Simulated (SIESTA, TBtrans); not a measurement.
# 3 layers of VN(001) between V(100) leads (relaxed at zero bias, lead layers held): electron transport, part 2 of 3

Which level of theory is enough for the transmission of 3 layers of VN(001) between V(100) leads (relaxed at zero bias, lead layers held)? The current runs along the third cell vector; the first and last atoms are layers of the leads.

SIESTA 5.4.2 and TBtrans 5.4.2; PBE, numerical atomic orbitals (DZP), PseudoDojo norm-conserving files converted to PSML; other levels are named step by step (the session's first sound run).

So far. Step 2 (Relaxing the channel): The path lists 11 of the run's 12 geometries; the energy of the last one is missing from the table. From the first geometry to the last the energy changes by -0.285 eV. Step 3 (One principal layer of the lead): SIESTA lists orbital radii in bohr. The longest on the lead's atoms, 7.34 bohr, is 3.88 Å, so two such orbitals overlap up to 7.77 Å; the nearest atoms of layers two apart are 10.68 Å apart.

### 4. Self-consistent junction, 0 V, case PBE, DZP, periodic

This step: PBE, numerical atomic orbitals (DZP), PseudoDojo norm-conserving files converted to PSML; periodic run of the junction (SIESTA 5.4.2).

System of this step: 3 layers of VN(001) between V(100) leads as built, then relaxed. The cell holds 23 atoms: 20 V and 3 N. Its edges and angles: a = 2.990 Å, b = 2.990 Å, c = 32.180 Å, α = 90.0°, β = 90.0°, γ = 90.0°. Regions: left electrode layer, 6 atoms (6 V); scattering region, 11 atoms (8 V and 3 N); right electrode layer, 6 atoms (6 V). The structure's axis is c.

The junction runs as a periodic cell, and its Hamiltonian is saved for the transmission.

DEV.fdf

```
SystemLabel DEV
NumberOfAtoms 23
NumberOfSpecies 2
%block ChemicalSpeciesLabel
  1 23 V
  2 7 N
%endblock ChemicalSpeciesLabel
LatticeConstant 1.0 Ang
%block LatticeVectors
  2.990000 0.000000 0.000000
  0.000000 2.990000 0.000000
  0.000000 0.000000 32.180000
%endblock LatticeVectors
AtomicCoordinatesFormat Ang
%block AtomicCoordinatesAndAtomicSpecies
  0.000000 0.000000 0.747500 1
  1.495000 1.495000 2.242500 1
  0.000000 0.000000 3.737500 1
  1.495000 1.495000 5.232500 1
  0.000000 0.000000 6.727500 1
  1.495000 1.495000 8.222500 1
  -0.000000 -0.000000 9.810534 1
  1.495000 1.495000 11.316079 1
  1.495000 1.495000 13.266802 2
  0.000000 -0.000000 13.273793 1
  -0.000000 -0.000000 15.339147 2
  1.495000 1.495000 15.321577 1
  1.495000 1.495000 17.390871 2
  0.000000 0.000000 17.433768 1
  1.495000 1.495000 19.343524 1
  0.000000 0.000000 20.834573 1
  1.495000 1.495000 22.377637 1
  0.000000 0.000000 23.957500 1
  1.495000 1.495000 25.452500 1
  0.000000 0.000000 26.947500 1
  1.495000 1.495000 28.442500 1
  0.000000 0.000000 29.937500 1
  1.495000 1.495000 31.432500 1
%endblock AtomicCoordinatesAndAtomicSpecies
XC.Functional GGA
XC.Authors PBE
PAO.BasisSize DZP
PAO.EnergyShift 0.01 Ry
PAO.SplitNorm 0.15
Mesh.Cutoff 300 Ry
ElectronicTemperature 300 K
Spin non-polarized
MaxSCFIterations 200
SCF.MustConverge true
SCF.DM.Tolerance 0.0001
SCF.H.Tolerance 0.001 eV
SCF.Mixer.Method Pulay
SCF.Mixer.Weight 0.05
SCF.Mixer.History 10
WriteMullikenPop 1
%block kgrid.MonkhorstPack
  10 0 0 0.0
  0 10 0 0.0
  0 0 2 0.0
%endblock kgrid.MonkhorstPack
%block TS.Elecs
  Left
  Right
%endblock TS.Elecs
%block TS.Elec.Left
  HS ELEC.TSHS
  DM-init bulk
  chemical-potential Left
  semi-inf-direction -A3
  electrode-position 1
  bulk true
  Eta 0.0001 eV
  Out-of-core true
  tbt.Out-of-core false
%endblock TS.Elec.Left
%block TS.Elec.Right
  HS ELEC.TSHS
  DM-init bulk
  chemical-potential Right
  semi-inf-direction +A3
  electrode-position end -1
  bulk true
  Eta 0.0001 eV
  Out-of-core true
  tbt.Out-of-core false
%endblock TS.Elec.Right
%block TS.ChemPots
  Left
  Right
%endblock TS.ChemPots
%block TS.ChemPot.Left
  mu V/2
  contour.eq
    begin
      C-Left
      T-Left
    end
%endblock TS.ChemPot.Left
%block TS.Contour.C-Left
  part circle
  from -90.0 eV + V/2 to -10 kT + V/2
  points 40
  method g-legendre
%endblock TS.Contour.C-Left
%block TS.Contour.T-Left
  part tail
  from prev to inf
  points 10
  method g-fermi
%endblock TS.Contour.T-Left
%block TS.ChemPot.Right
  mu -V/2
  contour.eq
    begin
      C-Right
      T-Right
    end
%endblock TS.ChemPot.Right
%block TS.Contour.C-Right
  part circle
  from -90.0 eV - V/2 to -10 kT - V/2
  points 40
  method g-legendre
%endblock TS.Contour.C-Right
%block TS.Contour.T-Right
  part tail
  from prev to inf
  points 10
  method g-fermi
%endblock TS.Contour.T-Right
TS.Elecs.Neglect.Principal true
TS.Contours.Eq.Pole 2.5 eV
%block TS.Contours.nEq
  neq
%endblock TS.Contours.nEq
%block TS.Contour.nEq.neq
  part line
  from -|V|/2 - 5 kT to |V|/2 + 5 kT
  delta 0.02 eV
  method mid-rule
%endblock TS.Contour.nEq.neq
Diag.ParallelOverK true
SaveElectrostaticPotential true
DM.UseSaveDM true
SolutionMethod diagon
TS.HS.Save true
```

Launch:

```sh
$ OMP_NUM_THREADS=1 mpirun -n 4 siesta DEV.fdf > periodic.scf0.out
```

Output:

```text
[set-up: chosen lines alone; mixer, timer, moment and ruler lines and repeats of a warning are left out throughout]
                           *  WELCOME TO SIESTA  *
reinit: Reading from file DEV.fdf
reinit: System Label: DEV
Semicore shell(s) with  8 electrons included in the valence for V
# WARNING: This information might be incomplete!
siesta: System type = bulk
initatomlists: Number of atoms, orbitals, and projectors:     23   419   384
redata: Spin configuration                          = none
redata: Mesh Cutoff                                 =   300.0000 Ry
redata: Max. number of SCF Iter                     =      200
Total number of electrons:   275.000000
siesta: k-grid: Number of k-points = 116
Attempting to read DM from file... Failed...
InitMesh: MESH = 32 x 32 x 360 = 368640
InitMesh: Mesh cutoff (required, used) =   300.000   316.563 Ry
[...]
iscf     Eharris(eV)        E_KS(eV)     FreeEng(eV)     dDmax    Ef(eV) dHmax(eV)
   scf:    1   -37259.706046   -39817.916243   -39817.957153  1.708269 -4.857717319.185335
   scf:    2   292666.976987    63202.389814    63202.353190  8.487272 -6.023684**********
   scf:    3   -48120.089683   -40751.189468   -40751.248948  8.279207 -4.841494137.390395
   scf:    4   -40549.920921   -40786.415819   -40786.475759  0.606184 -4.910311131.004819
   scf:    5   -40944.244615   -40895.775926   -40895.833813  0.122210 -4.962119 87.276289
   scf:    6   -40993.011806   -40959.257636   -40959.314364  0.078928 -5.003359 39.351705
   scf:    7   -40970.233365   -40979.791507   -40979.844061  0.122329 -5.133086 14.958865
   scf:    8   -40411.644273   -40792.212637   -40792.284332  0.461300 -5.721690 92.815927
   scf:    9   -40941.346042   -40913.182581   -40913.260064  0.145879 -5.961035 73.062420
   scf:   10   -40981.285085   -40954.531800   -40954.606354  0.165336 -5.947288 33.302757
   scf:   11   -40974.489301   -40997.460123   -40997.532102  0.319349 -6.024313 28.188368
   scf:   12   -40956.544681   -40994.205942   -40994.279300  0.061850 -6.082797 31.058915
   scf:   13   -40991.456374   -41004.274840   -41004.351797  0.038553 -6.154529 12.097528
   scf:   14   -41006.602258   -41005.696142   -41005.773034  0.018575 -6.215864  8.743169
   scf:   15   -41006.144785   -41006.654907   -41006.730728  0.019573 -6.241761  2.342786
   scf:   16   -41006.705503   -41006.717594   -41006.793681  0.005840 -6.247653  0.301943
   scf:   17   -41006.717583   -41006.719695   -41006.795778  0.002220 -6.251176  0.430446
   scf:   18   -41006.720404   -41006.720524   -41006.796636  0.002762 -6.251992  0.510438
   scf:   19   -41006.724730   -41006.723307   -41006.799487  0.001802 -6.251876  0.454266
   scf:   20   -41006.728040   -41006.726025   -41006.802341  0.007810 -6.255991  0.437264
   scf:   21   -41006.729960   -41006.728403   -41006.804798  0.002939 -6.256985  0.180050
   scf:   22   -41006.729386   -41006.728941   -41006.805379  0.001326 -6.258342  0.107277
   scf:   23   -41006.729387   -41006.729184   -41006.805649  0.001000 -6.259250  0.089063
   scf:   24   -41006.729556   -41006.729418   -41006.805949  0.002252 -6.261286  0.037740
   scf:   25   -41006.729445   -41006.729437   -41006.805980  0.000446 -6.261748  0.023285
   scf:   26   -41006.729449   -41006.729444   -41006.805991  0.000114 -6.261847  0.012496
   scf:   27   -41006.729468   -41006.729458   -41006.806007  0.000176 -6.261883  0.009973
   scf:   28   -41006.729462   -41006.729461   -41006.806015  0.000144 -6.262048  0.012535
   scf:   29   -41006.729472   -41006.729468   -41006.806020  0.000215 -6.262080  0.009428
   scf:   30   -41006.729467   -41006.729469   -41006.806026  0.000162 -6.262302  0.012218
   scf:   31   -41006.729465   -41006.729470   -41006.806031  0.000122 -6.262494  0.008906
   scf:   32   -41006.729471   -41006.729472   -41006.806039  0.000305 -6.262811  0.005454
   scf:   33   -41006.729470   -41006.729471   -41006.806041  0.000112 -6.262949  0.002103
   scf:   34   -41006.729467   -41006.729469   -41006.806043  0.000074 -6.263029  0.001420
   scf:   35   -41006.729468   -41006.729469   -41006.806043  0.000030 -6.263049  0.001652
   scf:   36   -41006.729464   -41006.729466   -41006.806044  0.000090 -6.263143  0.001220
   scf:   37   -41006.729466   -41006.729466   -41006.806044  0.000027 -6.263154  0.001157
   scf:   38   -41006.729466   -41006.729466   -41006.806044  0.000019 -6.263154  0.002258
   scf:   39   -41006.729464   -41006.729465   -41006.806044  0.000029 -6.263181  0.000735
SCF Convergence by DM+H criterion
max |DM_out - DM_in|         :     0.0000293799
max |H_out - H_in|      (eV) :     0.0007353238
SCF cycle converged after 39 iterations
[...]
siesta: E_KS(eV) =           -41006.7295
[...]
Max    0.613724    constrained
[...]
siesta: Final energy (eV):
siesta:  Band Struct. =   -9134.835945
siesta:       Kinetic =   17167.673844
siesta:       Hartree =    8119.432705
siesta:         Edftu =       0.000000
siesta:       Eso     =       0.000000
siesta:    Ext. field =       0.000000
siesta:         Exch. =   -6071.657515
siesta:         Corr. =    -404.912742
siesta:     Bulk bias =       0.000000
siesta:   Exch.-corr. =   -6476.570257
siesta:  Ion-electron =  -35980.689575
siesta:       Ion-ion =  -23836.576182
siesta:       Ekinion =       0.000000
siesta: D3 dispersion =       0.000000
siesta:         Total =  -41006.729465
siesta:         Fermi =      -6.263181
siesta: Atomic forces (eV/Ang):
siesta:      1   -0.000000   -0.000000    0.000026
siesta:      2   -0.000000    0.000000   -0.017127
siesta:      3   -0.000000   -0.000000    0.001032
siesta:      4    0.000000   -0.000000    0.056749
siesta:      5    0.000000    0.000000    0.059646
siesta:      6   -0.000000    0.000000    0.613724
siesta:      7   -0.000000   -0.000000   -0.017060
siesta:      8    0.000000   -0.000000   -0.020457
siesta:      9   -0.000000   -0.000000   -0.138999
siesta:     10    0.000000    0.000000    0.103899
siesta:     11   -0.000000   -0.000000    0.001307
siesta:     12   -0.000000   -0.000000   -0.020979
siesta:     13    0.000000    0.000000   -0.004432
siesta:     14    0.000000    0.000000   -0.080978
siesta:     15   -0.000000   -0.000000    0.096825
siesta:     16   -0.000000    0.000000   -0.032428
siesta:     17    0.000000   -0.000000   -0.134319
siesta:     18   -0.000000    0.000000   -0.321801
siesta:     19    0.000000   -0.000000   -0.129341
siesta:     20    0.000000   -0.000000   -0.066650
siesta:     21    0.000000    0.000000    0.036732
siesta:     22    0.000000    0.000000    0.020494
siesta:     23    0.000000   -0.000000   -0.007874
siesta: ----------------------------------------
siesta:    Tot    0.000000    0.000000   -0.002014
[...]
WARNING: BASIS_ENTHALPY and BASIS_HARRIS_ENTHALPY files are deprecated. They will be removed in future releases.
[...]
Mulliken Atomic Populations:
Atom #   charge [q] valence [e]  Species
     1    -0.000119   13.000119  V
     2    -0.000290   13.000290  V
     3     0.001612   12.998388  V
     4     0.000776   12.999224  V
     5    -0.005653   13.005653  V
     6     0.003804   12.996196  V
     7    -0.003901   13.003901  V
     8     0.179246   12.820754  V
     9    -0.859405    5.859405  N
    10     0.675790   12.324210  V
    11    -0.811463    5.811463  N
    12     0.827610   12.172390  V
    13    -0.857946    5.857946  N
    14     0.679692   12.320308  V
    15     0.174517   12.825483  V
    16    -0.006249   13.006249  V
    17     0.001469   12.998531  V
    18    -0.001985   13.001985  V
    19     0.002195   12.997805  V
    20    -0.001552   13.001552  V
    21     0.000850   12.999150  V
    22    -0.000562   13.000562  V
    23     0.001563   12.998437  V
--------------------
 Total    -0.000000
[...]
Job completed
Job completed
```

The job ended after 6.5 min (4 MPI ranks of Arm Neoverse V1, shared host; peak memory 1.2 GiB).

This step gave:

```yaml
free_energy: -41006.8060 eV
fermi_energy: -6.263 eV
orbitals: 419
lead_step: 0.02303 eV
```

This run is periodic; the leads' self-energies come in only at the next step. Counted from each run's Fermi level, the end layer's on-site energies lie 0.023 eV from those of the bulk electrode, a small step on average.

### 5. T(E) at 0 V, case PBE, DZP, periodic

This step: PBE, numerical atomic orbitals (DZP), PseudoDojo norm-conserving files converted to PSML; Hamiltonian of the periodic cell between leads' self-energies (TBtrans 5.4.2).

T(E) comes from the Green function of the saved Hamiltonian with both leads attached, energy by energy.

TBT.fdf

```
TS.Voltage 0 eV
TBT.HS DEV.TSHS
%block TBT.k
  18 0 0 0.0
  0 18 0 0.0
  0 0 1 0.0
%endblock TBT.k
%block TBT.Contour.line
  from -1.02 eV to 1.02 eV
  delta 0.04 eV
  method mid-rule
%endblock TBT.Contour.line
TBT.T.Bulk true
TBT.DOS.Gf true
TBT.T.Eig 0
TBT.Elecs.Eta 0.0001 eV
%include DEV.fdf
```

Launch:

```sh
$ OMP_NUM_THREADS=1 mpirun -n 4 tbtrans TBT.fdf > periodic.tbt0.out
```

Output:

```text
[set-up: chosen lines alone; mixer, timer, moment and ruler lines and repeats of a warning are left out throughout]
                           *  WELCOME TO TBtrans  *
reinit: Reading from file TBT.fdf
reinit: System Label: DEV
tbt: Number of transport k-points = 164
tbt: Electronic temperature (reference)             =  300.0000 K
tbt: No applied bias
tbt:           >> Electrodes <<
tbt: >> Left
tbt:   Chemical shift                               =    0.000000 eV
tbt:   Electronic temperature                       =  300.000000 K
tbt:   Electrode self-energy imaginary Eta          =  0.1000E-03 eV
tbt: >> Right
tbt:   Chemical shift                               =    0.000000 eV
tbt:   Electronic temperature                       =  300.000000 K
tbt:   Electrode self-energy imaginary Eta          =  0.1000E-03 eV
ts:              >> TBtrans contour <<
 Left principal cell is perfect!
 Right principal cell is perfect!
Region (11): [A]-device
  [ 7 -- 17 ]
  [ 1 -- 6 ]
  [ 18 -- 23 ]
  [ 14 -- 17 ]
Region (3): [TRI] device region
tbt: [memory] sum of electrode and sparse: 12.204 MB
tbt: Estimated file size of DEV.TBT.nc: 13.476 MB
[...]
Currents (ensure entire Fermi function window):
Left -> Right, V [V] / I [A]:  0.00000     V /  0.00000     A
Left -> Right, V [V] / P [W]:  0.00000     V /  0.00000     W
```

Elapsed: 5.5 min, on 4 MPI ranks; peak memory 0.22 GiB.

This step gave:

- transmission at the Fermi level: 0.4930
- open channels of the lead: 2.537
- conductance: 0.4760 G₀
- conductance per area: 4.13e14 S/m²

One spin. Table of transmission by energy, zero at the Fermi level:

energy (eV), transmission and a bar from the least value:
```
   -1.000      0.432 ##################
   -0.920      0.434 ###################
   -0.880      0.440 ###################
   -0.800      0.528 ########################
   -0.720      0.560 ##########################
   -0.640      0.631 ##############################
   -0.600      0.618 #############################
   -0.520      0.571 ###########################
   -0.440      0.471 #####################
   -0.360      0.494 ######################
   -0.320      0.433 ##################
   -0.240      0.455 ####################
   -0.160      0.468 ####################
   -0.120      0.474 #####################
   -0.080      0.511 #######################
   -0.040      0.486 ######################
    0.000      0.493 ######################
    0.040      0.439 ###################
    0.120      0.449 ###################
    0.160      0.420 ##################
    0.240      0.404 #################
    0.320      0.397 ################
    0.360      0.213 ######
    0.440      0.115 
    0.520      0.151 ##
    0.600      0.128 #
    0.640      0.138 #
    0.720      0.175 ###
    0.800      0.255 ########
    0.840      0.271 #########
    0.880      0.265 #########
    0.920      0.251 ########
    1.000      0.212 ######
```

At the mean Fermi level; k in fractions of b1, b2. Transmission by k, the first 40 of 164 rows:

| k1 | k2 | weight | t |
| --- | --- | --- | --- |
| -0.4444 | 0 | 0.006173 | 0.4595 |
| -0.3889 | 0 | 0.006173 | 0.9283 |
| -0.3333 | 0 | 0.006173 | 1.044 |
| -0.2778 | 0 | 0.006173 | 1.184 |
| -0.2222 | 0 | 0.006173 | 1.419 |
| -0.1667 | 0 | 0.006173 | 1.406 |
| -0.1111 | 0 | 0.006173 | 0.04539 |
| -0.05556 | 0 | 0.006173 | 1.87e-4 |
| 0 | 0 | 0.003086 | 3.86e-4 |
| 0.5 | 0 | 0.003086 | 0.2533 |
| -0.4444 | 0.05556 | 0.006173 | 0.7053 |
| -0.3889 | 0.05556 | 0.006173 | 0.8807 |
| -0.3333 | 0.05556 | 0.006173 | 0.9381 |
| -0.2778 | 0.05556 | 0.006173 | 0.8361 |
| -0.2222 | 0.05556 | 0.006173 | 1.114 |
| -0.1667 | 0.05556 | 0.006173 | 1.189 |
| -0.1111 | 0.05556 | 0.006173 | 0.1476 |
| -0.05556 | 0.05556 | 0.006173 | 4.30e-4 |
| 0 | 0.05556 | 0.006173 | 1.87e-4 |
| 0.05556 | 0.05556 | 0.006173 | 4.30e-4 |
| 0.1111 | 0.05556 | 0.006173 | 0.1476 |
| 0.1667 | 0.05556 | 0.006173 | 1.189 |
| 0.2222 | 0.05556 | 0.006173 | 1.114 |
| 0.2778 | 0.05556 | 0.006173 | 0.8361 |
| 0.3333 | 0.05556 | 0.006173 | 0.9381 |
| 0.3889 | 0.05556 | 0.006173 | 0.8807 |
| 0.4444 | 0.05556 | 0.006173 | 0.7053 |
| 0.5 | 0.05556 | 0.006173 | 0.6466 |
| -0.4444 | 0.1111 | 0.006173 | 1.01 |
| -0.3889 | 0.1111 | 0.006173 | 0.5506 |
| -0.3333 | 0.1111 | 0.006173 | 0.1003 |
| -0.2778 | 0.1111 | 0.006173 | 0.1318 |
| -0.2222 | 0.1111 | 0.006173 | 1.088 |
| -0.1667 | 0.1111 | 0.006173 | 0.6522 |
| -0.1111 | 0.1111 | 0.006173 | 0.5233 |
| -0.05556 | 0.1111 | 0.006173 | 0.1476 |
| 0 | 0.1111 | 0.006173 | 0.04539 |
| 0.05556 | 0.1111 | 0.006173 | 0.1476 |
| 0.1111 | 0.1111 | 0.006173 | 0.5233 |
| 0.1667 | 0.1111 | 0.006173 | 0.6522 |

Mulliken DOS an atom, one spin over height of the atomic layer and energy from the Fermi level.

Values in states/eV, 22 rows by 8 columns, each cell a mean:
```
0.69 0.43 0.43 0.40 0.46 0.38 0.38 0.93
0.81 0.54 0.50 0.44 0.40 0.42 0.38 0.65
1.00 0.49 0.41 0.28 0.34 0.32 0.31 0.50
0.60 0.32 0.34 0.32 0.39 0.29 0.29 0.53
0.71 0.33 0.29 0.26 0.27 0.25 0.27 0.58
0.82 0.36 0.34 0.35 0.29 0.30 0.30 0.56
0.59 0.29 0.20 0.31 0.24 0.29 0.31 0.62
0.86 0.50 0.32 0.74 0.31 0.48 0.53 0.92
1.03 0.47 0.32 0.56 0.31 0.43 0.60 1.16
0.95 0.46 0.23 0.33 0.26 0.45 0.61 1.13
0.99 0.56 0.34 0.30 0.36 0.58 0.67 1.14
1.12 0.63 0.27 0.23 0.29 0.64 0.79 1.60
1.26 0.76 0.34 0.22 0.33 0.72 0.78 1.55
1.38 0.89 0.36 0.18 0.39 0.78 0.84 1.41
1.49 0.91 0.30 0.17 0.28 0.68 0.85 1.36
1.36 0.96 0.34 0.24 0.33 0.75 0.86 1.39
1.45 1.20 0.51 0.37 0.55 1.16 1.17 1.58
1.26 0.90 0.38 0.27 0.42 0.87 1.00 1.42
1.20 0.83 0.28 0.21 0.31 0.81 1.02 1.44
1.28 0.88 0.27 0.23 0.29 0.86 1.07 1.37
1.31 0.97 0.31 0.24 0.31 0.86 1.08 1.23
1.26 0.90 0.22 0.19 0.22 0.78 1.00 1.21
```
Columns: height of the atomic layer (Å) from 9.81 to 22.4 (not evenly spaced); rows upwards: energy from the Fermi level (eV) from -1 to 1.

One spin. Table of open channels of the lead by energy, zero at the Fermi level:

energy (eV), open channels of the lead and a bar from the least value:
```
   -1.000       1.92 ###############
   -0.920       2.00 ################
   -0.800       2.13 ##################
   -0.720       2.22 ####################
   -0.600       2.10 ##################
   -0.520       2.30 #####################
   -0.440       2.18 ###################
   -0.320       2.57 ##########################
   -0.240       2.85 ##############################
   -0.160       2.84 ##############################
   -0.040       2.62 ##########################
    0.000       2.54 #########################
    0.040       2.39 #######################
    0.160       2.18 ###################
    0.240       1.98 ################
    0.320       1.71 ###########
    0.440       1.23 ####
    0.520       1.20 ###
    0.600       1.17 ###
    0.720       1.05 #
    0.800       1.08 #
    0.920       1.07 #
    1.000       1.01
```

One spin; device region. Table of density of states, device by energy, zero at the Fermi level; read off at these points:

| energy (eV) | density of states, device (states/eV) |
| --- | --- |
| -1.000 | 6.45 |
| -0.960 | 5.91 |
| -0.920 | 7.82 |
| -0.880 | 7.28 |
| -0.840 | 6.32 |
| -0.800 | 6.34 |
| -0.760 | 8.06 |
| -0.720 | 6.28 |
| -0.680 | 7.31 |
| -0.640 | 7.29 |
| -0.560 | 9.13 |
| -0.520 | 10.5 |
| -0.440 | 7.32 |
| -0.400 | 6.92 |
| -0.360 | 6.88 |
| -0.280 | 6.76 |
| -0.240 | 6.97 |
| -0.200 | 7.58 |
| -0.120 | 6.33 |
| -0.080 | 6.60 |
| -0.040 | 6.28 |
| 0.000 | 6.20 |
| 0.040 | 6.36 |
| 0.080 | 5.22 |
| 0.120 | 5.22 |
| 0.200 | 5.73 |
| 0.240 | 5.79 |
| 0.280 | 7.36 |
| 0.360 | 5.39 |
| 0.400 | 3.55 |
| 0.440 | 3.30 |
| 0.520 | 4.62 |
| 0.560 | 5.27 |
| 0.640 | 3.20 |
| 0.680 | 4.47 |
| 0.720 | 4.08 |
| 0.800 | 4.89 |
| 0.840 | 6.80 |
| 0.880 | 5.11 |
| 0.960 | 6.01 |
| 1.000 | 4.94 |

The conductance is 0.476 G0. By hand: With G0 = 2e²/h = 77.48 µS, G = 0.476 × 77.48 µS = 36.9 µS, a resistance of 27.1 kΩ a cell. Per area that is a resistance of 0.00242 Ω µm², or 1.97 fΩ m² once the contact resistance of the lead's 2.526 channels (thermal mean) is taken off.

[end of part 2 of 3]

[Logs are printed without paths, hosts, clocks, repeated set-up lines and the standing remarks that a program may print on its own settings, such as how far it seeks lower states.]

[Hosts, paths, dates, database ids (printed as entryN), source tags and the programs' standing remarks are cut or masked in the printed files.]

[The hand estimate by Mott's formula is printed only where it lies within 25 % of the full integral.]
